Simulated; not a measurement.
# F on Cu(111): change of the work function

How does F on the fcc site change the work function of Cu(111) as the layer fills?

Method: plane-wave DFT, PBE, built-in PAW.

### 1. The structure

The cell holds 4 atoms: 4 Cu. Cell: a = 2.553 Å, b = 2.553 Å, c = 24.253 Å, α = 90.0°, β = 90.0°, γ = 60.0°. Vacuum lies along c.

### 2. The clean slab

The bare slab comes first, as the zero from which every change is counted. The two lowest layers are held at bulk places and the upper ones relax. The dipole correction removes the false field that a one-sided slab makes across the periodic vacuum, so each face gets a flat vacuum level of its own.

File input.yaml:

```yaml
crystal:
  lattice:
    - [2.5526554801, 0.0, 0.0]
    - [1.27632774, 2.2106644929, 0.0]
    - [0.0, 0.0, 24.2527034153]
  atoms:
    - { symbol: Cu, position: [0.0, 0.0, 0.3710926508] }
    - { symbol: Cu, position: [0.3333333333, 0.3333333333, 0.4570308836] }
    - { symbol: Cu, position: [0.6666666667, 0.6666666667, 0.5429691164] }
    - { symbol: Cu, position: [0.0, 0.0, 0.6289073492] }
kpoints:
  mp_grid: { grid: [12, 12, 1] }
hamiltonian:
  xc: pbe
scf:
  occupations: { method: fermi_dirac, width: 0.1 }
  convergence: { dr2_threshold: 1.0e-08 }
efield:
  axis: 3
  dipole_correction: true
  ramp_position: 0.97
  ramp_width: 0.06
relax:
  f_tol: 0.02
  max_steps: 60
  constraints: [{ sites: [0, 1] }]
output:
  write_potential: true
  write_density: true
  volumetric_format: npy
```

The run is started by

```
$ dft run input.yaml --threads 4 --pin off --max-ram 16384MiB --backend cpu --events-out ev --progress --plain --runs-dir out
```

Numbers of over 12 decimals in the logs are rounded to 6 here.

Log:

```text
Engine: dft, aarch64-unknown-linux-gnu
Pseudopotentials: kind: paw
Pseudopotential: Cu, paw, valence charge 19, recommended cutoff 420 eV (normal), Cu.paw
Functional definition: PBE
  parameter kappa = 0.804
  parameter beta = 0.066725
  exchange = pbe_x(kappa = kappa, mu = beta*pi^2/3)
  correlation = pbe_c(beta = beta)
Crystal: 4 atoms, lattice volume = 136.860 Å³
Basis set: ecut = 420 eV, 2739 PW (Γ), exchange–correlation on 36×36×360 points (8 copies of the dense FFT grid, shifted against one another)
Bands: 46, of which v1, the nominal top of the filled ones, is band 38 counted from 1 (37 counted from 0)
Symmetry: 6 space group operations
k-points: 19 of 144 (time reversal used)
Non-local potential: Cu, projectors of the file, l = 0: 3, l = 1: 2, l = 2: 3, l = 3: 1
PAW form: soft (Blöchl's): semilocal exchange-correlation on the pseudo side does not see the compensation charge
PAW one-centre angular grid: Cu, 590 points (default); XC on 64 Gauss nodes
Initial density: superposition of atomic densities (neutral atoms: chi_scale 0, normalization atom), corrected by the library's trained network
Initial wavefunctions: pseudopotential atomic-orbital guess
Functional: x = pbe(κ = 0.804, μ = 0.219515), c = pbe(β = 0.066725)
SCF iter   1: F=—  HF=-26499.782585 eV  |F-HF|=—  |Δ(HF+E_count)|=         —  Δρ=1.47e-3  dr2=6.66e-3  ethr=1.77e-3  p=0.000 e·Å  D=5.28e-14 V/Å  ΔV_dip=-0.00 eV  dr2_dipole=2.84e-8  V_vac-E_F(+/−)=4.73/4.73 eV  ⟨swp⟩=8.5  Hψ=3842  notcnv=0  defer=14
efield: sawtooth ramp at fractional position 0.9700 (set: `efield.ramp_position`, or a place that a band, a saddle search or an elastic batch's reference lends), width 0.0600; the density the first Hamiltonian is built on has a dipole p = 0.000 e·Å; the dipole correction subtracts the counter field D = 5.28e-14 V/Å, which shifts the + side's vacuum level by -0.00 eV against the − side's; the planar-averaged density in the ramp window peaks in size at 4.1e-5 e/Å³
preconditioner: auto → LDOS  [insulator: Δε(μ)=0.354 eV  Ē_g=8.430 eV  σ=0.100 eV  W_gap=0.62  n_scr=18 (ndim 8)  ℏωp=21.1 eV  f_vac=0.614  D(μ)=1.13/eV (n_scr^D=8)  ε∞_Penn≈7.2  β→1.0]
SCF iter   2: F=—  HF=-26499.789734 eV  |F-HF|=—  |Δ(HF+E_count)|=   7.15e-3  Δρ=2.64e-3  dr2=1.12e-2  ethr=8.77e-6  p=0.000 e·Å  D=7.48e-6 V/Å  ΔV_dip=-0.00 eV  dr2_dipole=6.76e-8  V_vac-E_F(+/−)=4.82/4.82 eV  ⟨swp⟩=2.9  Hψ=2151  notcnv=0  defer=27
SCF iter   3: F=—  HF=-26499.788157 eV  |F-HF|=—  |Δ(HF+E_count)|=   1.58e-3  Δρ=2.15e-3  dr2=3.58e-3  ethr=8.77e-6  p=-0.000 e·Å  D=-6.61e-6 V/Å  ΔV_dip=0.00 eV  dr2_dipole=3.88e-9  V_vac-E_F(+/−)=4.78/4.78 eV  ⟨swp⟩=2.1  Hψ=1535  notcnv=0  defer=27
SCF iter   4: F=—  HF=-26499.787339 eV  |F-HF|=—  |Δ(HF+E_count)|=   8.18e-4  Δρ=2.43e-4  dr2=1.31e-4  ethr=4.72e-6  p=-0.000 e·Å  D=-1.37e-6 V/Å  ΔV_dip=0.00 eV  dr2_dipole=1.46e-9  V_vac-E_F(+/−)=4.77/4.77 eV  ⟨swp⟩=2.0  Hψ=1282  notcnv=0  defer=27
SCF iter   5: F=—  HF=-26499.787325 eV  |F-HF|=—  |Δ(HF+E_count)|=   1.44e-5  Δρ=1.75e-4  dr2=3.18e-5  ethr=1.73e-7  p=-0.000 e·Å  D=-7.33e-8 V/Å  ΔV_dip=0.00 eV  dr2_dipole=8.30e-13  V_vac-E_F(+/−)=4.78/4.78 eV  ⟨swp⟩=2.1  Hψ=1339  notcnv=0  defer=27
SCF iter   6: F=—  HF=-26499.787338 eV  |F-HF|=—  |Δ(HF+E_count)|=   1.32e-5  Δρ=1.60e-4  dr2=2.49e-5  ethr=4.18e-8  p=0.000 e·Å  D=1.04e-7 V/Å  ΔV_dip=-0.00 eV  dr2_dipole=1.87e-12  V_vac-E_F(+/−)=4.78/4.78 eV  ⟨swp⟩=2.3  Hψ=1426  notcnv=0  defer=27
SCF iter   7: F=—  HF=-26499.787336 eV  |F-HF|=—  |Δ(HF+E_count)|=   1.60e-6  Δρ=5.82e-5  dr2=3.29e-6  ethr=3.27e-8  p=0.000 e·Å  D=4.69e-8 V/Å  ΔV_dip=-0.00 eV  dr2_dipole=3.96e-12  V_vac-E_F(+/−)=4.78/4.78 eV  ⟨swp⟩=2.3  Hψ=1131  notcnv=0  defer=27
SCF iter   8: F=—  HF=-26499.787328 eV  |F-HF|=—  |Δ(HF+E_count)|=   7.87e-6  Δρ=1.25e-5  dr2=1.97e-7  ethr=4.33e-9  p=-0.000 e·Å  D=-1.05e-8 V/Å  ΔV_dip=0.00 eV  dr2_dipole=2.53e-13  V_vac-E_F(+/−)=4.78/4.78 eV  ⟨swp⟩=2.1  Hψ=1227  notcnv=0  defer=27
SCF iter   9: F=-26499.787329 eV  HF=-26499.787329 eV  |F-HF|=4.33e-9  |Δ(HF+E_count)|=   1.91e-7  Δρ=2.15e-6  dr2=4.92e-9  ethr=1.32e-11  p=0.000 e·Å  D=1.18e-7 V/Å  ΔV_dip=-0.00 eV  dr2_dipole=2.32e-12  V_vac-E_F(+/−)=4.79/4.79 eV  ⟨swp⟩=8.4  Hψ=6816  notcnv=0
SCF 1 converged in 9 iterations: F = -26499.787329 eV  dr2 = 4.92e-9
  greatest PAW one-centre occupation: 1.000 electrons in one spin orbital (limit 2), on the Cu atom at site 3 (counted from 0), in its partial waves of l = 0
relax step   1: F+E_penalty+E_count = -26499.78732861 eV  Δ(F+E_penalty+E_count) = +0.000e0 eV  max|allowed force component| = 1.263e-2 eV/Å  Δτ_max = 0.0000 Å  (9 SCF iters, accepted)
NSCF: frozen V_eff on 19 k-points
the band table was solved once a step of the walk had ended and its energy, with any forces and stress, was formed, with the checks that follow a solve (4565 applications of the Hamiltonian). They found nothing against the state; the energy, forces and stress were not computed again (output.eigenvalues in the input reference)
WARN: The input density's exchange-correlation potential varies sharply where the density is thin. Do not read a vacuum level from v_tot or v_xc, or from such a field of the output density. On a cell that repeats whose density bears no net charge and no dipole along the vacuum's axis use v_es (v_loc + v_h of the components); under efield.dipole_correction with no amplitude use v_es + v_field, which holds any external [...]
SCF converged after 9 iterations
Free energy (F): -26499.787329 eV
Harris-Foulkes:  -26499.787329 eV  (|F-HF|=4.33e-9)
Internal energy: -26499.748950 eV  (E = F + TS)
E sigma→0 (E₀):  -26499.768139 eV
Entropy (-TS):   -0.038378 eV (-9.595 meV/atom)
Fermi energy:    2.702448 eV
Dipole field:    D = -0.000002 V/Å  (p = -0.000002 e·Å, saw-weighted, corrected)
Work function:   Φ+ = 4.7859 eV   Φ− = 4.7858 eV
Levels:          The Fermi level and band energies are counted from a zero that moves with the ramp; work functions are not
--- Per-component energies (eV) ---
  E_band       = -2495.104486
  E_kinetic    = 1198.592196
  E_local      = -181627.940614  (includes V_loc(G=0)·N_el)
  E_nonlocal   = 1563.718189
  E_hartree    = 89322.477505
  E_xc         = -355.976173
  E_vxc        = -459.154347  (∫ρ·V_xc dr)
  E_paw        = -6655.772123  (= ΣΔE_a)
  E_vpaw       = -1815.295434  (= ΣTr[D̂ρ^β])
  E_aug_tail   = 0.001085  (compensation charges beyond the density's cutoff)
  E_efield     = 0.000000  (sawtooth field / dipole correction)
  E_vefield    = 0.000000  (∫n·V_field dr)
  E_ewald      = 70055.150985
  E_smearing   = -0.038378  (= −TS)
  E_closure    = -0.000000  (closes the sum)
  Σ components = -26499.787329   (vs F -26499.787329, Δ=0.00e0)
--- Forces (eV/Å), atoms counted from 1 ---
  atom   1  Cu     0.00000000     0.00000000     0.01262881
  atom   2  Cu     0.00000000     0.00000000     0.00864269
  atom   3  Cu    -0.00000000     0.00000000    -0.00864295
  atom   4  Cu     0.00000000    -0.00000000    -0.01263010
  max |Σ_I F_I| component: 1.56e-6 eV/Å
--- Band table (eV; the first three rows and the last of 19) ---
  k-point 0: bands = [... 34 lower, 0.7015, 0.9883, 0.9883, 1.1278, 1.1278, 1.4792, 2.4508, 6.9317, ... 4 higher]
  k-point 1: bands = [... 34 lower, 0.7069, 0.7722, 0.9591, 0.9858, 1.1309, 1.9111, 3.0010, 7.1104, ... 4 higher]
  k-point 2: bands = [... 34 lower, 0.6428, 0.7099, 0.9780, 1.1384, 1.2113, 2.6414, 4.1277, 7.6456, ... 4 higher]
  k-point 18: bands = [... 34 lower, 1.0442, 1.0505, 6.1270, 6.3749, 6.3749, 7.1516, 7.1516, 7.9011, ... 4 higher]
--- Relaxed structure (1 steps of the walk, 1 accepted, 0 SCFs on fresh bases) ---
  F+E_penalty+E_count = -26499.78732861 eV   max|allowed force component| = 1.263e-2 eV/Å
  atoms:
    - { symbol: Cu, position: [0.0, 0.0, 0.3710926508] }
    - { symbol: Cu, position: [0.333333, 0.333333, 0.4570308836] }
    - { symbol: Cu, position: [0.666667, 0.666667, 0.5429691164] }
    - { symbol: Cu, position: [0.0, 0.0, 0.6289073492] }
```

It took 3.7 s on 4 threads of Arm Neoverse V2, shared host; peak memory 0.46 GiB.

Hardly anything moved in the relaxation; the energy changed by under 0.2 meV an atom.

This step gave:

```yaml
energy_at_zero_smearing: -26499.7681 eV
work_function_upper_face: 4.786 eV
dipole_along_the_normal: -1.78e-6 e·Å
```

Running mean over 2.084 Å of the planar mean; the ramp of the sawtooth is left out. The electron's electrostatic potential energy less the Fermi level by z:

z (Å), electron's electrostatic potential energy less the Fermi level (eV) and a bar from the least value:
```
      3.0       4.79 ##############################
      3.5       4.79 ##############################
      4.0       4.79 ##############################
      4.5       4.78 ##############################
      5.0       4.78 ##############################
      5.5       4.77 ##############################
      6.0       4.73 ##############################
      6.5       4.60 ##############################
      7.0       4.11 #############################
      7.5       2.00 ########################
      8.0      -2.75 #############
      8.5      -7.12 ####
      9.0      -8.54 #
      9.5      -8.74 
     10.0      -8.78 
     10.5      -8.81 
     11.0      -8.83 
     11.5      -8.82 
     12.0      -8.81 
     12.5      -8.81 
     13.0      -8.82 
     13.5      -8.82 
     14.0      -8.79 
     14.5      -8.76 
     15.0      -8.69 
     15.5      -8.16 #
     16.0      -5.25 ########
     16.5      -0.20 ###################
     17.0       3.41 ###########################
     17.5       4.43 #############################
     18.0       4.68 ##############################
     18.5       4.76 ##############################
     19.0       4.78 ##############################
     19.5       4.78 ##############################
     20.0       4.79 ##############################
     20.5       4.79 ##############################
     21.0       4.79 ##############################
```

The work function of the upper face is 4.79 eV.

(Part 1 of 4 ends here.)

[Logs are printed without paths, hosts, clocks, repeated set-up lines and the standing remarks that a program may print on its own settings, such as how far it seeks lower states.]

[Hosts, paths, dates, database ids (printed as entryN), source tags and the programs' standing remarks are cut or masked in the printed files.]

[Maps of the electrostatic potential energy from the program leave out the sawtooth potential of an applied field or a dipole correction, so their vacuum need not be flat; planar profiles and work functions include it.]
